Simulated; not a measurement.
# 1T-SiTe2 bilayer (AA) in a perpendicular field

What dipole does a perpendicular field induce in the 1T-SiTe2 bilayer (AA)? A positive field points along +c.

Main program and level: unnamed code; plane-wave DFT, PBE-D4, built-in PAW, in the first sound run; inputs show where later runs differ.

Report form: the programs' logs are mostly left out.

## Step 1: Set-up

The cell holds 6 atoms: 4 Te and 2 Si. Its edges and angles: a = 3.423 Å, b = 3.423 Å, c = 48.441 Å, α = 90.0°, β = 90.0°, γ = 120.0°. Regions: layer 1: 1T-SiTe2, 3 atoms (2 Te and 1 Si); layer 2: 1T-SiTe2, 3 atoms (2 Te and 1 Si). Vacuum lies along c.

As a file:

```cif
data_structure
_symmetry_space_group_name_H-M 'P 1'
_symmetry_Int_Tables_number 1
_cell_length_a 3.4226
_cell_length_b 3.4226
_cell_length_c 48.4413
_cell_angle_alpha 90.000
_cell_angle_beta 90.000
_cell_angle_gamma 120.000
_cell_volume 491.43
loop_
_atom_site_label
_atom_site_type_symbol
_atom_site_fract_x
_atom_site_fract_y
_atom_site_fract_z
_atom_site_occupancy
Te1 Te 0.66667 0.33333 0.40977 1
Si2 Si 0.00000 0.00000 0.43786 1
Te3 Te 0.33333 0.66667 0.46594 1
Te4 Te 0.66667 0.33333 0.53406 1
Si5 Si 0.00000 0.00000 0.56214 1
Te6 Te 0.33333 0.66667 0.59023 1
```

## Step 2: Relaxation

The starting cell is a guess, so the in-plane lattice and the atoms are relaxed first, with the slab cut off from its images along the normal.

Input file input.yaml:

```yaml
crystal:
  lattice:
    - [3.422597, 0.0, 0.0]
    - [-1.7112985, 2.9640559489, 0.0]
    - [0.0, 0.0, 48.4412904214]
  atoms:
    - { symbol: Te, position: [0.6666666667, 0.3333333333, 0.4097743852] }
    - { symbol: Si, position: [0.0, 0.0, 0.4378562673] }
    - { symbol: Te, position: [0.3333333333, 0.6666666667, 0.4659381493] }
    - { symbol: Te, position: [0.6666666667, 0.3333333333, 0.5340618507] }
    - { symbol: Si, position: [0.0, 0.0, 0.5621437327] }
    - { symbol: Te, position: [0.3333333333, 0.6666666667, 0.5902256148] }
  periodic: [true, true, false]
kpoints:
  mp_grid: { grid: [12, 12, 1] }
hamiltonian:
  xc: pbe
  dispersion: d4
scf:
  occupations: { method: fermi_dirac, width: 0.05 }
  convergence: { dr2_threshold: 1.0e-09 }
relax:
  f_tol: 0.004
  max_steps: 90
  cell: {}
output:
  write_potential: true
  write_density: true
  volumetric_format: npy
```

On the command line:

```bash
$ dft run input.yaml --threads 4 --pin off --max-ram 6144MiB --backend cpu --events-out ev --progress --plain --runs-dir out
```

Run time: 82 s. Hardware: 4 threads of Intel Xeon Platinum 8259CL at 2.50GHz (Skylake/Cascade Lake), shared host; peak memory 1.4 GiB.

Relaxation path:

| step | energy less that of the first step (eV) | largest force component (eV/Å) | volume (Å³) |
| --- | --- | --- | --- |
| 1 | 0.0000 | 6.1349 | 491.43 |
| 2 | -3.6607 | 1.9902 | 507.83 |
| 3 | -4.9055 | 0.8227 | 554.31 |
| 4 | -5.1355 | 0.1974 | 584.04 |
| 5 | -5.1568 | 0.2105 | 582.57 |
| 6 | -5.1683 | 0.0368 | 588.91 |
| 7 | -5.1686 | 0.0077 | 587.96 |
| 8 | -5.1687 | 0.0033 | 587.94 |
| 9* | -5.1763 | 0.0033 | 587.94 |
| 10 | -5.1763 | 0.0008 | 588.49 |
| 11* | -5.1763 | 0.0008 | 588.49 |

Relaxation steps marked * repeat the geometry before them on a plane-wave basis chosen anew for their cell, so energy and pressure can jump there.

Forces are held to the 12 operations that the run works with; a distortion that breaks them can't arise in this run.

| cell as run | before | after | change |
| --- | --- | --- | --- |
| a (Å) | 3.423 | 3.745 | +9.4 % |
| b (Å) | 3.423 | 3.745 | +9.4 % |

The atoms that moved most (Å, along periodic axes as changes of fractional coordinates times the final cell, across vacuum about the mean position):

| atom | dx | dy | dz | length |
| --- | --- | --- | --- | --- |
| Te6 | 0.000 | 0.000 | 0.540 | 0.540 |
| Te1 | 0.000 | 0.000 | -0.540 | 0.540 |
| Si2 | 0.000 | 0.000 | -0.272 | 0.272 |
| Si5 | 0.000 | 0.000 | 0.272 | 0.272 |
| Te4 | 0.000 | 0.000 | 0.006 | 0.006 |
| Te3 | 0.000 | 0.000 | -0.006 | 0.006 |

Final coordinates:

```xyz
6
Lattice="3.7454 0.0000 0.0000 -1.8727 3.2436 0.0000 0.0000 0.0000 48.4413" Properties=species:S:1:pos:R:3
Te    1.8727    1.0812   19.3096
Si    0.0000    0.0000   20.9380
Te    0.0000    2.1624   22.5645
Te    1.8727    1.0812   25.8768
Si    0.0000    0.0000   27.5033
Te    0.0000    2.1624   29.1317
```

This step gave:

* energy at zero smearing: -29193.5665 eV

The lattice constant a goes from 3.423 to 3.745 Å.

## Step 3: Single point, field 0, start network

A sawtooth potential applies the field, turning back in the middle of the vacuum. With the dipole correction the typed value is the field outside the slab. The induced dipole is small, so the SCF threshold is tight.

The cell differs from the one that the last finished run ended in (c 48.441 → 27.822 Å).

Input file input.yaml:

```yaml
crystal:
  lattice:
    - [3.7453729585, 0.0, 0.0]
    - [-1.8726864792, 3.2435881287, 0.0]
    - [0.0, 0.0, 27.8220154175]
  atoms:
    - { symbol: Te, position: [0.6666666667, 0.3333333333, 0.3234848326] }
    - { symbol: Si, position: [0.0, 0.0, 0.3820128601] }
    - { symbol: Te, position: [0.3333333333, 0.6666666667, 0.4404720203] }
    - { symbol: Te, position: [0.6666666667, 0.3333333333, 0.5595279797] }
    - { symbol: Si, position: [0.0, 0.0, 0.6179871399] }
    - { symbol: Te, position: [0.3333333333, 0.6666666667, 0.6765151674] }
kpoints:
  mp_grid: { grid: [18, 18, 1] }
  band_path:
    path: [[0, 0, 0], [0.5, 0, 0], [0.33333333, 0.33333333, 0], [0, 0, 0]]
    npoints: 16
hamiltonian:
  xc: pbe
  dispersion: d4
scf:
  occupations: { method: fermi_dirac, width: 0.02585 }
  convergence: { dr2_threshold: 1.0e-10 }
efield:
  axis: 3
  dipole_correction: true
  ramp_position: 0.97
  ramp_width: 0.06
  amplitude: 0
output:
  dos: { projected: true, e_range: [-6, 5] }
  bader: true
  write_potential: true
  write_density: true
  volumetric_format: npy
  elf: true
```

Elapsed: 37 s, on 4 threads; peak memory 1.1 GiB; 2.4 min of CPU time.

This step gave:

- energy at zero smearing: -29193.5498 eV
- work function, upper face: 4.722 eV
- dipole along the normal: -6.24e-7 e·Å

Running mean over a fixed 2.8 Å (it still follows the layers) of the planar mean; the ramp of the sawtooth is left out. Table of electron's electrostatic potential energy less the Fermi level by z:

| z (Å) | electron's electrostatic potential energy less the Fermi level (eV) |
| --- | --- |
| 3.5 | 4.72 |
| 4.0 | 4.72 |
| 4.5 | 4.72 |
| 5.0 | 4.72 |
| 5.5 | 4.70 |
| 6.0 | 4.64 |
| 6.5 | 4.38 |
| 7.0 | 3.45 |
| 7.5 | 2.33 |
| 8.0 | 1.40 |
| 8.5 | -0.151 |
| 9.0 | -1.90 |
| 9.5 | -3.69 |
| 10.0 | -4.36 |
| 10.5 | -5.06 |
| 11.0 | -4.72 |
| 11.5 | -4.15 |
| 12.0 | -2.94 |
| 12.5 | -1.07 |
| 13.0 | 0.370 |
| 13.5 | 0.832 |
| 14.0 | 0.537 |
| 14.5 | 0.883 |
| 15.0 | -0.104 |
| 15.5 | -1.69 |
| 16.0 | -3.53 |
| 16.5 | -4.31 |
| 17.0 | -4.99 |
| 17.5 | -4.83 |
| 18.0 | -4.20 |
| 18.5 | -3.15 |
| 19.0 | -1.23 |
| 19.5 | 0.429 |
| 20.0 | 1.81 |
| 20.5 | 2.66 |
| 21.0 | 3.89 |
| 21.5 | 4.51 |
| 22.0 | 4.67 |
| 22.5 | 4.71 |
| 23.0 | 4.72 |
| 23.5 | 4.72 |
| 24.0 | 4.72 |
| 24.5 | 4.72 |

The density of states has structure finer than the step of the table below, so its rows give means over 0.2 eV, whole bins alone (the curve runs from -6 to 1.99 eV). Peaks (eV: height): -5.94: 8.18, -3.68: 5.88, -1.92: 6.05, -1.73: 9.68, -1.37: 7.87, -1.15: 7.25, -1.01: 10.5.

Table of density of states by energy, zero at the Fermi level; means over each step:

| energy (eV) | density of states (states/eV a cell) |
| --- | --- |
| -5.8 | 0.00341 |
| -5.6 | 0.980 |
| -5.4 | 2.18 |
| -5.2 | 3.45 |
| -5.0 | 3.46 |
| -4.8 | 1.96 |
| -4.6 | 1.88 |
| -4.4 | 2.19 |
| -4.2 | 2.71 |
| -4.0 | 3.18 |
| -3.8 | 3.46 |
| -3.6 | 4.56 |
| -3.4 | 3.81 |
| -3.2 | 3.73 |
| -3.0 | 4.61 |
| -2.8 | 3.83 |
| -2.6 | 3.16 |
| -2.4 | 3.23 |
| -2.2 | 3.39 |
| -2.0 | 3.71 |
| -1.8 | 6.21 |
| -1.6 | 3.16 |
| -1.4 | 4.98 |
| -1.2 | 4.39 |
| -1.0 | 6.94 |
| -0.8 | 4.04 |
| -0.6 | 3.52 |
| -0.4 | 3.13 |
| -0.2 | 2.73 |
| 0.0 | 3.23 |
| 0.2 | 2.51 |
| 0.4 | 2.02 |
| 0.6 | 2.55 |
| 0.8 | 2.57 |
| 1.0 | 1.94 |
| 1.2 | 1.55 |
| 1.4 | 1.39 |
| 1.6 | 1.18 |
| 1.8 | 1.19 |

Projected DOS per atom over height of the atomic layer and energy from the Fermi level. Layers: Te Si Te Te Si Te from below.

Ten even steps from '_' (0.13 states/eV) to '@' (1.29 states/eV), each cell a mean:
```
____________
____________
............
::::::::::::
............
==__====__==
==__====__==
**__****__**
@@__@@@@__@@
**..****..**
@@::####::@@
++..----..++
--::----::--
++========++
==--====--==
====++++====
------------
....::::....
............
------------
............
____________
```
Columns: height of the atomic layer (Å) from 9 to 18.8 (not evenly spaced); rows upwards: energy from the Fermi level (eV) from -5.96 to 1.96.

Electronic bands along the path, in eV, zero at the Fermi level:

| point | band 33 | band 34 | band 35 | band 36 | band 37 | band 38 | band 39 | band 40 |
| --- | --- | --- | --- | --- | --- | --- | --- | --- |
| Γ | -0.01 | -0.01 | 0.07 | 0.07 | 1.29 | 1.86 | 3.17 | 3.19 |
| halfway | -1.97 | -0.98 | -0.14 | 0.04 | 0.65 | 0.98 | 3.45 | 3.70 |
| M | -2.00 | -1.40 | -0.72 | -0.69 | -0.48 | -0.19 | 2.66 | 2.87 |
| halfway | -1.86 | -1.80 | -1.39 | -1.21 | 0.57 | 0.60 | 3.12 | 3.44 |
| K | -1.94 | -1.94 | -1.24 | -1.24 | 0.14 | 0.81 | 3.51 | 3.51 |
| halfway | -1.54 | -1.53 | -1.08 | -0.54 | 1.51 | 1.68 | 3.02 | 3.18 |
| Γ | -0.01 | -0.01 | 0.07 | 0.07 | 1.29 | 1.86 | 3.17 | 3.19 |

Valence density in the ca plane at fractional y = 0.000, with atoms of Si within 0.2 Å of it. It is the smooth field of the valence electrons, not physical close to the nuclei.

Ten even steps from '0' (0.00 e/Å³) to '9' (0.43 e/Å³), each cell a mean:
```
00000000000000000011247634763210000001247734
00000000000000000112357878864321000012357877
00000000000000000134566666665532101124566666
00000000000000001257875434567763211246876444
00000000000000001369985323469974211358985323
00000000000000001358975433468974211258986433
00000000000000001245666555566643111235666555
00000000000000000123457777765321100123456777
00000000000000000012357756863211000011247866
00000000000000000001247523763110000001247622
```
Columns run along c (16.0 Å, from fractional 0.07 to 0.64 of the cell), rows up along a (3.7 Å). Atoms in or near the plane, at fractional coordinates: Si at (0.38, 0.00), Si at (0.62, 0.00).

ELF in the ca plane at fractional y = 0.000, with atoms of Si within 0.2 Å of it. It is the smooth field of the valence electrons, not physical close to the nuclei.

Ten even steps from '0' (0.00) to '9' (0.72), each cell a mean:
```
00000000000000000001258555773100000001257644
00000000000000001223479978985432100123469977
00000000000000024677788888987775201467778888
00000000000000247998777544677788412688777644
00000000000001258998776422577789512798776422
00000000000000258998777433677788512798777533
00000000000000135788788766787787311578788766
00000000000000012345679989986553100245679988
00000000000000000112369756884211000011358855
00000000000000000000257465563100000000157555
```
Columns run along c (16.0 Å, from fractional 0.07 to 0.64 of the cell), rows up along a (3.7 Å). Atoms in or near the plane, at fractional coordinates: Si at (0.38, 0.00), Si at (0.62, 0.00).

Electrostatic potential energy in the ca plane at fractional y = 0.000, with atoms of Si within 0.2 Å of it. With pseudopotentials it is smooth inside the atoms' cores, unlike the true potential.

Values in eV, 6 rows by 16 columns, each cell a mean:
```
  7   7   7   7   7   6   6   3 -28 -27   3   5   6   5  -4 -39
  7   7   7   7   7   6   4   1  -3  -3   1   4   5   2   1  -5
  7   7   7   7   7   6   1  -5   2   2  -5   1   5  -3  -2   3
  7   7   7   7   7   6   2  -3   2   2  -4   2   5  -1  -1   2
  7   7   7   7   7   6   5   2  -9  -9   2   5   6   3   0 -15
  7   7   7   7   7   6   6   3 -33 -33   3   6   6   5  -6 -44
```
Columns run along c (16.0 Å, from fractional 0.07 to 0.64 of the cell; values clipped at the 3rd and 97th percentile), rows up along a (3.7 Å). Atoms in or near the plane, at fractional coordinates: Si at (0.38, 0.00), Si at (0.62, 0.00).

The work function of the upper face is 4.72 eV.

## Step 4: Atoms held, field 0.03 V/Å

Changes to input.yaml since step 3:

```diff
@@ -28,6 +28,4 @@
   ramp_width: 0.06
-  amplitude: 0
+  amplitude: 0.03
 output:
-  dos: { projected: true, e_range: [-6, 5] }
-  bader: true
   write_potential: true
@@ -35,2 +33 @@
   volumetric_format: npy
-  elf: true
```

Run time: 24 s. Hardware: 4 threads; peak memory 1 GiB; 91 s of CPU time.

The dipole is 0.0251 e·Å.

## Step 5: Single point, field -0.03 V/Å

Changes to input.yaml since step 4:

```diff
@@ -28,3 +28,3 @@
   ramp_width: 0.06
-  amplitude: 0.03
+  amplitude: -0.03
 output:
```

Wall time 24 s (4 threads); peak memory 1 GiB.

The dipole is -0.0251 e·Å.

## Step 6: Atoms held, field 0.15 V/Å

Changes to input.yaml since step 5:

```diff
@@ -26,5 +26,5 @@
   dipole_correction: true
-  ramp_position: 0.97
-  ramp_width: 0.06
-  amplitude: -0.03
+  ramp_position: 0.9669
+  ramp_width: 0.0661
+  amplitude: 0.15
 output:
```

The job ended after 24 s (4 threads; peak memory 1 GiB).

The dipole is 0.126 e·Å.

## Step 7: Single point, field 0.25 V/Å

Changes to input.yaml since step 6:

```diff
@@ -28,3 +28,3 @@
   ramp_width: 0.0661
-  amplitude: 0.15
+  amplitude: 0.25
 output:
```

Run time: 24 s. Hardware: 4 threads; peak memory 1 GiB.

The dipole is 0.210 e·Å.

## Step 8: Single point, field -0.25 V/Å

Changes to input.yaml since step 7:

```diff
@@ -28,4 +28,6 @@
   ramp_width: 0.0661
-  amplitude: 0.25
+  amplitude: -0.25
 output:
+  dos: { projected: true, e_range: [-6, 5] }
+  bader: true
   write_potential: true
@@ -33 +35,2 @@
   volumetric_format: npy
+  elf: true
```

Elapsed: 38 s, on 4 threads; peak memory 1.1 GiB; 2.5 min of CPU time.

The dipole is -0.210 e·Å.

## Step 9: Response, atoms held

This step: plane-wave DFT, PBE-D4, built-in PAW; response to a field along the normal, atoms held.

The dipoles give the slope, and the difference of two potentials shows where the field is screened.

Numbers from this step:

```yaml
equivalent_conductor_thickness_p_eps_0ae: 12.49 Å
distance_between_the_outer_atoms: 9.822 Å
```

Dipole of the cell against applied field:

| applied field (V/Å) | dipole of the cell (e·Å) |
| --- | --- |
| -0.250 | -0.210 |
| -0.030 | -0.0251 |
| 0.000 | -6.2e-7 |
| 0.030 | 0.0251 |
| 0.150 | 0.126 |
| 0.250 | 0.210 |

Local field over the applied field, running mean. From the potentials at -0.03 and 0.03 V/Å; running mean over 2.5 Å. The local field over applied field by z:

| z (Å) | local field over applied field |
| --- | --- |
| 4.5 | 0.997 |
| 5.0 | 0.991 |
| 5.5 | 0.976 |
| 6.0 | 0.939 |
| 6.5 | 0.860 |
| 7.0 | 0.726 |
| 7.5 | 0.560 |
| 8.0 | 0.385 |
| 8.5 | 0.220 |
| 9.0 | 0.0954 |
| 9.5 | 0.0375 |
| 10.0 | 0.0161 |
| 10.5 | 0.00777 |
| 11.0 | 0.00929 |
| 11.5 | 0.0108 |
| 12.0 | 0.00302 |
| 12.5 | -0.00131 |
| 13.0 | 0.00139 |
| 13.5 | 0.00304 |
| 14.0 | 0.00293 |
| 14.5 | 0.00284 |
| 15.0 | 1.9e-4 |
| 15.5 | -9.5e-4 |
| 16.0 | 0.00625 |
| 16.5 | 0.0114 |
| 17.0 | 0.00793 |
| 17.5 | 0.00939 |
| 18.0 | 0.0219 |
| 18.5 | 0.0516 |
| 19.0 | 0.132 |
| 19.5 | 0.276 |
| 20.0 | 0.447 |
| 20.5 | 0.621 |
| 21.0 | 0.779 |
| 21.5 | 0.894 |
| 22.0 | 0.956 |
| 22.5 | 0.983 |
| 23.0 | 0.994 |
| 23.5 | 0.998 |

Electrons, planar mean, per unit field. The induced electron density by z:

z (Å), induced electron density (e/Å³ per V/Å) and a bar from the least value:
```
      4.5    0.00001 ################
      5.0    0.00004 ################
      5.5    0.00011 ################
      6.0    0.00031 #################
      6.5    0.00076 ###################
      7.0    0.00171 ########################
      7.5    0.00302 ##############################
      8.0    0.00296 ##############################
      8.5    0.00114 #####################
      9.0    0.00087 ####################
      9.5    0.00054 ##################
     10.0   -0.00048 #############
     10.5   -0.00048 #############
     11.0    0.00038 #################
     11.5    0.00019 #################
     12.0    0.00007 ################
     12.5    0.00009 ################
     13.0   -0.00018 ###############
     13.5   -0.00023 ###############
     14.0    0.00005 ################
     14.5    0.00028 #################
     15.0    0.00006 ################
     15.5   -0.00010 ###############
     16.0   -0.00006 ###############
     16.5   -0.00033 ##############
     17.0   -0.00015 ###############
     17.5    0.00071 ###################
     18.0    0.00002 ################
     18.5   -0.00059 #############
     19.0   -0.00098 ###########
     19.5   -0.00165 ########
     20.0   -0.00332 
     20.5   -0.00258 ####
     21.0   -0.00130 ##########
     21.5   -0.00055 #############
     22.0   -0.00022 ###############
     22.5   -0.00008 ###############
     23.0   -0.00003 ################
     23.5   -0.00001 ################
```

By hand: between -0.03 and 0.03 V/Å the dipole changes by 0.05030 e·Å, a slope of 0.8383 e·Å²/V. A perfect conductor of thickness t has p = ε₀AEt, so t = 180.95 × 0.8383 / 12.148 = 12.49 Å (e/ε₀ = 180.95 V·Å, A in Å²).

The induced dipole is that of a conductor 12.49 Å thick.

## Step 10: Relaxing in the field, field 0.1 V/Å

This step: plane-wave DFT, PBE-D4, built-in PAW.

Now the atoms may follow the field. A weak field makes forces of meV/Å to tens of meV/Å, so the force tolerance is set well below the usual one.

input.yaml, the sections that differ from step 8:

```yaml
kpoints:
  mp_grid: { grid: [12, 12, 1] }
efield:
  axis: 3
  dipole_correction: true
  ramp_position: 0.9669
  ramp_width: 0.0661
  amplitude: 0.1
relax:
  f_tol: 0.001
  max_steps: 60
output:
  write_potential: true
  write_density: true
  volumetric_format: npy
# crystal, hamiltonian, scf: as in step 8
```

Run time: 27 s. Hardware: 4 threads; peak memory 0.84 GiB.

Hardly anything moved in the relaxation; the energy changed by under 0.2 meV an atom.

This step gave:

| Property | Result |
| --- | --- |
| energy at zero smearing | -29193.5741 eV |
| dipole along the normal | 0.08398 e·Å |

The relaxation took 5 steps and lowered the energy by 3.2e-5 eV; the largest force on the free atoms ends at 3.2e-4 eV/Å.

The dipole is 0.0840 e·Å.

## Step 11: Field on, atoms free, field -0.1 V/Å

The opposite sign, again from the field-free geometry; the difference of the two cancels what relaxes without a field.

Changes to input.yaml since step 10:

```diff
@@ -25,3 +25,3 @@
   ramp_width: 0.0661
-  amplitude: 0.1
+  amplitude: -0.1
 relax:
```

Wall time 27 s (4 threads); peak memory 0.83 GiB.

No atom moved by 0.005 Å in the relaxation.

Numbers from this step:

```
dipole along the normal : -0.08398 e·Å
```

The relaxation took 5 steps and lowered the energy by 3.2e-5 eV; the largest force on the free atoms ends at 3.2e-4 eV/Å.

The dipole is -0.0840 e·Å.

(Part 1 of 2 ends here.)

[Logs are printed without paths, hosts, clocks, repeated set-up lines and the standing remarks that a program may print on its own settings, such as how far it seeks lower states.]

[Hosts, paths, dates, database ids (printed as entryN), source tags and the programs' standing remarks are cut or masked in the printed files.]

[Maps of the electrostatic potential energy from the program leave out the sawtooth potential of an applied field or a dipole correction, so their vacuum need not be flat; planar profiles and work functions include it.]

[The density of states shown here was stored with 400 of the rows of the run's finer table, so its peaks can read low, often by over a quarter, or be missed, and its means over a window can be off by a tenth or more.]
